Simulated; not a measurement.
# Pd(100) / 5.0 Å / 7 layers Au(100) / 5.0 Å / Pd(100) under bias

Wanted: I(V), the biased transmission and the potential profile of Pd(100) / 5.0 Å / 7 layers Au(100) / 5.0 Å / Pd(100).

Program: an electronic-structure code. Level of theory: plane-wave DFT, PBE, PAW files; density and current solved under bias between two reservoirs (Landauer), atoms on ideal sites; PAW set soft_1. Results are calculated unless marked as measured.

## 1. The starting structure

The cell holds 33 atoms: 26 Pd and 7 Au. Cell: a = 2.751 Å, b = 2.751 Å, c = 84.127 Å, α = 90.0°, β = 90.0°, γ = 90.0°. It derives from Pd and Au. Regions: left lead, 13 atoms (13 Pd); right lead, 13 atoms (13 Pd); film, 7 atoms (7 Au). Vacuum lies along c.

## 2. With a voltage probe of 50 meV

The density is solved on a 7×7 mesh with one point along the slab's normal, since vacuum closes the cell; the transmission takes a finer 14×14 mesh, because tunnelling weighs small parts of the zone. The current is taken at 300 K, and the energy step of 0.036 eV resolves that Fermi function; the density is filled with the wider smearing of 0.1 eV, which the coarser mesh needs. The outer part of each lead acts as a reservoir. The middle film gets a voltage probe: a level width of 0.05 eV and a Fermi level of its own, at which no net current enters it.

Contents of input.yaml:

```yaml
crystal:
  lattice:
    - [2.7505039575, 0.0, 0.0]
    - [0.0, 2.7505039575, 0.0]
    - [0.0, 0.0, 84.1265458608]
  atoms:
    - { symbol: Pd, position: [0.0, 0.0, 0.0832079806] }
    - { symbol: Pd, position: [0.5, 0.5, 0.1063267237] }
    - { symbol: Pd, position: [0.0, 0.0, 0.1294454668] }
    - { symbol: Pd, position: [0.5, 0.5, 0.1525642099] }
    - { symbol: Pd, position: [0.0, 0.0, 0.175682953] }
    - { symbol: Pd, position: [0.5, 0.5, 0.1988016961] }
    - { symbol: Pd, position: [0.0, 0.0, 0.2219204391] }
    - { symbol: Pd, position: [0.5, 0.5, 0.2450391822] }
    - { symbol: Pd, position: [0.0, 0.0, 0.2681579253] }
    - { symbol: Pd, position: [0.5, 0.5, 0.2912766684] }
    - { symbol: Pd, position: [0.0, 0.0, 0.3143954115] }
    - { symbol: Pd, position: [0.5, 0.5, 0.3375141545] }
    - { symbol: Pd, position: [0.0, 0.0, 0.3606328976] }
    - { symbol: Au, position: [0.5, 0.5, 0.4200671695] }
    - { symbol: Au, position: [0.0, 0.0, 0.4467114463] }
    - { symbol: Au, position: [0.5, 0.5, 0.4733557232] }
    - { symbol: Au, position: [0.0, 0.0, 0.5] }
    - { symbol: Au, position: [0.5, 0.5, 0.5266442768] }
    - { symbol: Au, position: [0.0, 0.0, 0.5532885537] }
    - { symbol: Au, position: [0.5, 0.5, 0.5799328305] }
    - { symbol: Pd, position: [0.0, 0.0, 0.6393671024] }
    - { symbol: Pd, position: [0.5, 0.5, 0.6624858455] }
    - { symbol: Pd, position: [0.0, 0.0, 0.6856045885] }
    - { symbol: Pd, position: [0.5, 0.5, 0.7087233316] }
    - { symbol: Pd, position: [0.0, 0.0, 0.7318420747] }
    - { symbol: Pd, position: [0.5, 0.5, 0.7549608178] }
    - { symbol: Pd, position: [0.0, 0.0, 0.7780795609] }
    - { symbol: Pd, position: [0.5, 0.5, 0.8011983039] }
    - { symbol: Pd, position: [0.0, 0.0, 0.824317047] }
    - { symbol: Pd, position: [0.5, 0.5, 0.8474357901] }
    - { symbol: Pd, position: [0.0, 0.0, 0.8705545332] }
    - { symbol: Pd, position: [0.5, 0.5, 0.8936732763] }
    - { symbol: Pd, position: [0.0, 0.0, 0.9167920194] }
kpoints:
  mp_grid: { grid: [7, 7, 1] }
hamiltonian:
  xc: pbe
  pseudopotentials: { kind: paw, paw: { folder: soft_1 } }
scf:
  occupations: { method: fermi_dirac, width: 0.1 }
  max_iter: 80
output:
  current_voltage:
    leads: [[5, 7], [25, 27]]
    bias: [0.5]
    kmesh: [14, 14]
    de: 0.036
    electrode_ends: [12, 20]
    voltage_probe: { sites: [13, 19], broadening: 0.05 }
  write_potential: true
  write_density: true
  volumetric_format: npy
```

Run with:

```
> dft run input.yaml --threads 4 --pin off --max-ram 15360MiB --backend cpu --events-out ev --progress --plain --runs-dir out
```

Numbers of over 12 decimals in the logs are rounded to 6 here.

Log:

```text
Engine: dft, aarch64-unknown-linux-gnu
Pseudopotentials: kind: paw
Pseudopotential: Pd, paw, valence charge 18, recommended cutoff 420 eV (normal), soft_1/Pd.paw
Pseudopotential: Au, paw, valence charge 19, recommended cutoff 420 eV (normal), soft_1/Au.paw
Functional definition: PBE
  parameter kappa = 0.804
  parameter beta = 0.066725
  exchange = pbe_x(kappa = kappa, mu = beta*pi^2/3)
  correlation = pbe_c(beta = beta)
Crystal: 33 atoms, lattice volume = 636.440 Å³
Basis set: ecut = 420 eV, 12709 PW (Γ)
Bands: 361, of which v1, the nominal top of the filled ones, is band 301 counted from 1 (300 counted from 0)
Symmetry: 16 space group operations
Space group: P4/mmm (ITA 123), of the structure as read, at distance tolerance 8.6e-5 Å
k-points: 10 of 49
Non-local potential: Pd, projectors of the file, l = 0: 2, l = 1: 2, l = 2: 2, l = 3: 1
Non-local potential: Au, projectors of the file, l = 0: 3, l = 1: 2, l = 2: 2, l = 3: 1
PAW form: soft (Blöchl's): semilocal exchange-correlation on the pseudo side does not see the compensation charge
PAW one-centre angular grid: Pd, 590 points (default); XC on 64 Gauss nodes
PAW one-centre angular grid: Au, 590 points (default); XC on 64 Gauss nodes
Initial wavefunctions: pseudopotential atomic-orbital guess
Functional: x = pbe(κ = 0.804, μ = 0.219515), c = pbe(β = 0.066725)
SCF iter   1: F=—  HF=-273379.754557 eV  |F-HF|=—  |Δ(HF+E_count)|=         —  Δρ=1.36e-1  dr2=1.28e3  ethr=3.10e-3  ⟨swp⟩=5.3  Hψ=12464  notcnv=0  defer=193
preconditioner: auto → LDOS  [metal: Δε(μ)=0.014 eV  Ē_g=8.112 eV  σ=0.100 eV  W_gap=0.04  n_scr=228 (ndim 8)  ℏωp=27.0 eV  f_vac=0.195  D(μ)=55.59/eV (n_scr^D=706)  β→1.0]
SCF iter   2: F=—  HF=-273392.884188 eV  |F-HF|=—  |Δ(HF+E_count)|=    1.31e1  Δρ=1.59e-1  dr2=2.53e2  ethr=3.10e-3  ⟨swp⟩=3.3  Hψ=9069  notcnv=0  defer=308
SCF iter   3: F=—  HF=-273351.277076 eV  |F-HF|=—  |Δ(HF+E_count)|=    4.16e1  Δρ=1.82e-2  dr2=6.28e0  ethr=3.10e-3  ⟨swp⟩=2.2  Hψ=7366  notcnv=0  defer=378
SCF iter   4: F=—  HF=-273350.906274 eV  |F-HF|=—  |Δ(HF+E_count)|=   3.71e-1  Δρ=7.16e-3  dr2=6.65e-1  ethr=1.05e-3  ⟨swp⟩=2.4  Hψ=4857  notcnv=0  defer=362
SCF iter   5: F=—  HF=-273350.822509 eV  |F-HF|=—  |Δ(HF+E_count)|=   8.38e-2  Δρ=2.77e-3  dr2=1.96e-1  ethr=1.11e-4  ⟨swp⟩=2.0  Hψ=4794  notcnv=0  defer=362
SCF iter   6: F=—  HF=-273350.821648 eV  |F-HF|=—  |Δ(HF+E_count)|=   8.62e-4  Δρ=8.91e-4  dr2=5.95e-2  ethr=3.26e-5  ⟨swp⟩=1.8  Hψ=4210  notcnv=0  defer=362
SCF iter   7: F=—  HF=-273350.821273 eV  |F-HF|=—  |Δ(HF+E_count)|=   3.74e-4  Δρ=4.72e-4  dr2=1.62e-2  ethr=9.89e-6  ⟨swp⟩=1.6  Hψ=3568  notcnv=0  defer=362
SCF iter   8: F=—  HF=-273350.820945 eV  |F-HF|=—  |Δ(HF+E_count)|=   3.28e-4  Δρ=2.16e-4  dr2=1.49e-3  ethr=2.70e-6  ⟨swp⟩=1.6  Hψ=3628  notcnv=0  defer=362
SCF iter   9: F=—  HF=-273350.820959 eV  |F-HF|=—  |Δ(HF+E_count)|=   1.38e-5  Δρ=8.27e-5  dr2=2.03e-4  ethr=2.47e-7  ⟨swp⟩=2.0  Hψ=4364  notcnv=0  defer=362
SCF iter  10: F=—  HF=-273350.820940 eV  |F-HF|=—  |Δ(HF+E_count)|=   1.96e-5  Δρ=3.05e-5  dr2=2.04e-5  ethr=3.38e-8  ⟨swp⟩=1.6  Hψ=3950  notcnv=0  defer=362
SCF iter  11: F=—  HF=-273350.820902 eV  |F-HF|=—  |Δ(HF+E_count)|=   3.76e-5  Δρ=1.43e-5  dr2=3.08e-6  ethr=3.40e-9  ⟨swp⟩=2.0  Hψ=4731  notcnv=0  defer=362
SCF iter  12: F=—  HF=-273350.820902 eV  |F-HF|=—  |Δ(HF+E_count)|=   2.60e-8  Δρ=6.54e-6  dr2=1.29e-6  ethr=5.13e-10  ⟨swp⟩=2.0  Hψ=4505  notcnv=0  defer=362
SCF iter  13: F=—  HF=-273350.820902 eV  |F-HF|=—  |Δ(HF+E_count)|=   2.29e-8  Δρ=3.13e-6  dr2=1.59e-7  ethr=2.15e-10  ⟨swp⟩=1.4  Hψ=3409  notcnv=0  defer=362
SCF iter  14: F=-273350.820902 eV  HF=-273350.820902 eV  |F-HF|=4.46e-8  |Δ(HF+E_count)|=  3.49e-10  Δρ=1.43e-6  dr2=4.68e-8  ethr=1.66e-11  ⟨swp⟩=12.6  Hψ=14704  notcnv=0
SCF 1 converged in 14 iterations: F = -273350.820902 eV  dr2 = 4.68e-8
  greatest PAW one-centre occupation: 1.000 electrons in one spin orbital (limit 2), on the Au atom at site 16 (counted from 0), in its partial waves of l = 0
bias +0 V, iteration  1: dr2 4.32e-1 eV, mean Fermi level 14.5938 eV
bias +0 V, iteration  2: dr2 1.89e-2 eV, mean Fermi level 14.5875 eV
bias +0 V, iteration  3: dr2 7.56e-3 eV, mean Fermi level 14.5951 eV
bias +0 V, iteration  4: dr2 1.01e-3 eV, mean Fermi level 14.5918 eV
bias +0 V, iteration  5: dr2 1.83e-4 eV, mean Fermi level 14.5928 eV
bias +0 V, iteration  6: dr2 3.00e-5 eV, mean Fermi level 14.5929 eV
bias +0 V, iteration  7: dr2 4.35e-6 eV, mean Fermi level 14.5927 eV
bias +0 V, iteration  8: dr2 7.23e-7 eV, mean Fermi level 14.5927 eV
bias +0 V, iteration  9: dr2 1.58e-7 eV, mean Fermi level 14.5927 eV
bias +0 V, iteration 10: dr2 2.17e-8 eV, mean Fermi level 14.5927 eV
transmission: 238 of 2376 steps passed
transmission: 476 of 2376 steps passed
[...]
transmission: 2376 of 2376 steps passed
bias +0.5 V, iteration  1: dr2 3.97e3 eV, mean Fermi level 14.6626 eV
bias +0.5 V, iteration  2: dr2 1.15e3 eV, mean Fermi level 14.5906 eV
bias +0.5 V, iteration  3: dr2 2.97e0 eV, mean Fermi level 14.5992 eV
bias +0.5 V, iteration  4: dr2 4.40e0 eV, mean Fermi level 14.5946 eV
bias +0.5 V, iteration  5: dr2 4.52e-1 eV, mean Fermi level 14.5931 eV
bias +0.5 V, iteration  6: dr2 1.95e-2 eV, mean Fermi level 14.5928 eV
bias +0.5 V, iteration  7: dr2 2.30e-2 eV, mean Fermi level 14.5929 eV
bias +0.5 V, iteration  8: dr2 1.26e-3 eV, mean Fermi level 14.5930 eV
bias +0.5 V, iteration  9: dr2 1.76e-3 eV, mean Fermi level 14.5931 eV
bias +0.5 V, iteration 10: dr2 2.47e-5 eV, mean Fermi level 14.5931 eV
bias +0.5 V, iteration 11: dr2 3.25e-5 eV, mean Fermi level 14.5931 eV
bias +0.5 V, iteration 12: dr2 2.36e-5 eV, mean Fermi level 14.5931 eV
bias +0.5 V, iteration 13: dr2 9.14e-6 eV, mean Fermi level 14.5931 eV
bias +0.5 V, iteration 14: dr2 6.98e-7 eV, mean Fermi level 14.5931 eV
bias +0.5 V, iteration 15: dr2 7.04e-8 eV, mean Fermi level 14.5931 eV
transmission: 252 of 2520 steps passed
transmission: 504 of 2520 steps passed
[...]
transmission: 2520 of 2520 steps passed
bias +0.5 V, iteration  1: dr2 2.23e0 eV, mean Fermi level 14.5882 eV
bias +0.5 V, iteration  2: dr2 9.94e-1 eV, mean Fermi level 14.5778 eV
bias +0.5 V, iteration  3: dr2 6.36e-2 eV, mean Fermi level 14.5730 eV
bias +0.5 V, iteration  4: dr2 6.77e-3 eV, mean Fermi level 14.5707 eV
bias +0.5 V, iteration  5: dr2 6.59e-4 eV, mean Fermi level 14.5708 eV
bias +0.5 V, iteration  6: dr2 9.09e-6 eV, mean Fermi level 14.5712 eV
bias +0.5 V, iteration  7: dr2 3.46e-5 eV, mean Fermi level 14.5712 eV
bias +0.5 V, iteration  8: dr2 3.35e-7 eV, mean Fermi level 14.5712 eV
bias +0.5 V, iteration  9: dr2 3.36e-7 eV, mean Fermi level 14.5712 eV
bias +0.5 V, iteration 10: dr2 5.07e-8 eV, mean Fermi level 14.5712 eV
transmission: 252 of 2520 steps passed
transmission: 504 of 2520 steps passed
[...]
transmission: 2520 of 2520 steps passed
bias +0.5 V, iteration  1: dr2 8.80e-1 eV, mean Fermi level 14.5742 eV
bias +0.5 V, iteration  2: dr2 3.85e-1 eV, mean Fermi level 14.5778 eV
bias +0.5 V, iteration  3: dr2 9.30e-3 eV, mean Fermi level 14.5812 eV
bias +0.5 V, iteration  4: dr2 1.69e-3 eV, mean Fermi level 14.5814 eV
bias +0.5 V, iteration  5: dr2 1.68e-4 eV, mean Fermi level 14.5818 eV
bias +0.5 V, iteration  6: dr2 3.42e-6 eV, mean Fermi level 14.5817 eV
bias +0.5 V, iteration  7: dr2 1.08e-6 eV, mean Fermi level 14.5818 eV
bias +0.5 V, iteration  8: dr2 5.70e-7 eV, mean Fermi level 14.5817 eV
bias +0.5 V, iteration  9: dr2 6.51e-8 eV, mean Fermi level 14.5818 eV
transmission: 252 of 2520 steps passed
transmission: 504 of 2520 steps passed
[...]
transmission: 2520 of 2520 steps passed
WARN: The output density's exchange-correlation potential varies sharply where the density is thin. Do not read a vacuum level from v_tot or v_xc, or from such a field of the output density. On a cell that repeats whose density bears no net charge and no dipole along the vacuum's axis use v_es (v_loc + v_h of the components); under efield.dipole_correction with no amplitude use v_es + v_field, which holds any externa [...]
SCF converged after 14 iterations
Free energy (F): -273350.820902 eV
Harris-Foulkes:  -273350.820902 eV  (|F-HF|=4.46e-8)
Internal energy: -273349.081473 eV  (E = F + TS)
E sigma→0 (E₀):  -273349.951187 eV
Entropy (-TS):   -1.739429 eV (-52.710 meV/atom)
Fermi energy:    14.589356 eV
--- Per-component energies (eV) ---
  E_band       = -8177.942899
  E_kinetic    = 15720.396230
  E_local      = -874210.489197  (includes V_loc(G=0)·N_el)
  E_nonlocal   = 10327.146684
  E_hartree    = 430120.283557
  E_xc         = -5108.283201
  E_vxc        = -6384.248357  (∫ρ·V_xc dr)
  E_paw        = -167207.067400  (= ΣΔE_a)
  E_vpaw       = -13871.303934  (= ΣTr[D̂ρ^β])
  E_aug_tail   = 0.017445  (compensation charges beyond the density's cutoff)
  E_ewald      = 317008.914409
  E_smearing   = -1.739429  (= −TS)
  E_closure    = -0.000000  (closes the sum)
  Σ components = -273350.820902   (vs F -273350.820902, Δ=0.00e0)
--- Band table (eV; the first three rows and the last of 10) ---
  k-point 0: bands = [... 297 lower, 14.2235, 14.2235, 14.2469, 14.2469, 14.3643, 14.3643, 14.3665, 14.4531, ... 56 higher]
  k-point 1: bands = [... 297 lower, 14.0227, 14.0284, 14.0284, 14.0583, 14.1869, 14.1869, 14.2628, 14.2628, ... 56 higher]
  k-point 2: bands = [... 297 lower, 14.1382, 14.1789, 14.1789, 14.3235, 14.3235, 14.3754, 14.3754, 14.4544, ... 56 higher]
  k-point 9: bands = [... 297 lower, 15.5996, 16.4911, 17.0307, 17.0308, 17.5130, 17.5856, 17.5869, 18.0523, ... 56 higher]
--- Current–voltage curve ---
  leads      : [5, 7] from 7.00 to 30.34 and [25, 27] from 53.79 to 77.13 Å, reservoirs outside 21.85 and 62.27
  electrodes : end at 30.34 and 53.79 Å
  density    : 404 bands, filled at a thermal energy of 1.000e-1 eV; current at 300 K
  bias (V)   current (A)   every other point   every other energy   edges, levels   drop (V)   electrons moved   misfit (meV)   iterations
        +0      0.0000e0            0.0000e0             0.0000e0        0.0000e0     +0.000            0.00e0           44.2   10
      +0.5     9.4602e-7           1.0700e-6            9.4804e-7       1.3390e-8     +0.497           4.32e-3           45.1   34
  At 0 V the conductance is 1.8703e-6 S, 2.4722e13 S/m².
```

Run time: 35 min. Hardware: 4 threads of Arm Neoverse V1, shared host; peak memory 6.9 GiB.

Reading the cycles: dr2 is the Hartree energy of the density residual (eV), the measure of convergence; HF is the Harris–Foulkes estimate of the energy, which meets the free energy F at convergence.

This step gave:

- free energy: -273350.8209 eV
- energy at zero smearing: -273349.9512 eV
- Fermi energy: 14.59 eV
- conductance at 0 V: 2.47e13 S/m²
- conductance at 0 V per cell: 0.02414 G₀
- current at 0.5 V: 9.46e-7 A
- voltage drop at 0.5 V: 0.4968 V
- cell area: 7.565 Å²
- I/V at the lowest positive bias, per cell: 0.02442 G₀

Cell area 7.565 Å². The current through one cell, I by bias:

```
bias (V)  current through one cell, I (μA)
   0.000                                 0
   0.500                             0.946
```

Curves for up to five of the biases; the window between the two Fermi levels is ±V/2. Transmission per spin, zone mean against energy, zero at the mean Fermi level; read off at these points:

```
energy (eV)      0 V    0.5 V
     -0.540        -  0.00969
     -0.504        -  0.00860
     -0.468        -  0.00870
     -0.432        -  0.00748
     -0.396        -  0.00862
     -0.360        -   0.0103
     -0.324        -  0.00677
     -0.288  0.00643  0.00789
     -0.252  0.00611  0.00691
     -0.216  0.00841  0.00669
     -0.180  0.00634  0.00665
     -0.144  0.00773  0.00653
     -0.108  0.00787  0.00628
     -0.072  0.00771  0.00658
     -0.036  0.00884  0.00691
      0.000  0.00974  0.00779
      0.036   0.0124   0.0104
      0.072   0.0145   0.0119
      0.108   0.0159   0.0164
      0.144   0.0171   0.0160
      0.180   0.0180   0.0174
      0.216   0.0184   0.0183
      0.252   0.0172   0.0191
      0.288   0.0155   0.0143
      0.324        -   0.0164
      0.360        -   0.0156
      0.396        -   0.0159
      0.432        -   0.0167
      0.468        -   0.0177
      0.504        -   0.0177
      0.540        -   0.0168
```

Table of open channels of the leads at 0 V, zone mean by energy, zero at the Fermi level:

```
energy (eV)  channels left  channels right
     -0.288           2.24            2.24
     -0.252           2.27            2.27
     -0.216           2.51            2.51
     -0.180           2.41            2.41
     -0.144           2.37            2.37
     -0.108           2.24            2.24
     -0.072           2.09            2.09
     -0.036           1.80            1.80
      0.000           1.47            1.47
      0.036           1.19            1.19
      0.072           1.07            1.07
      0.108           1.03            1.03
      0.144           1.05            1.05
      0.180           1.05            1.05
      0.216          0.781           0.781
      0.252          0.791           0.791
      0.288          0.658           0.658
```

Table of Hartree potential energy less that at 0 V, planar mean, 0.5 V by z:

```
z (Å)  Hartree potential energy less that at 0 V, planar mean, 0.5 V (eV)
    0                                                             -0.0105
    5                                                               0.214
   10                                                               0.239
   15                                                               0.238
   20                                                               0.237
   25                                                               0.238
   30                                                               0.237
   35                                                              0.0397
   40                                                              0.0414
   45                                                              0.0402
   50                                                              0.0181
   55                                                              -0.257
   60                                                              -0.260
   65                                                              -0.260
   70                                                              -0.260
   75                                                              -0.261
   80                                                              -0.200
```

The biased cycles converged, and the potential of a lead differs from one period to the next by at most 45 meV, within some hundredths of an eV as wanted.

By hand: at 0.5 V the transmission averages 0.0106 per spin between −V/2 and V/2, so I ≈ G0 T V = 7.748×10⁻⁵ S × 0.0106 × 0.5 V = 4.1e-7 A, against 9.5e-7 A from the program's sum. The listed transmission is the coherent part alone; the rest of the current passes by way of the voltage probe.

[end of part 1 of 2]

[Logs are printed without paths, hosts, clocks, repeated set-up lines and the standing remarks that a program may print on its own settings, such as how far it seeks lower states.]

[Hosts, paths, dates, database ids (printed as entryN), source tags and the programs' standing remarks are cut or masked in the printed files.]
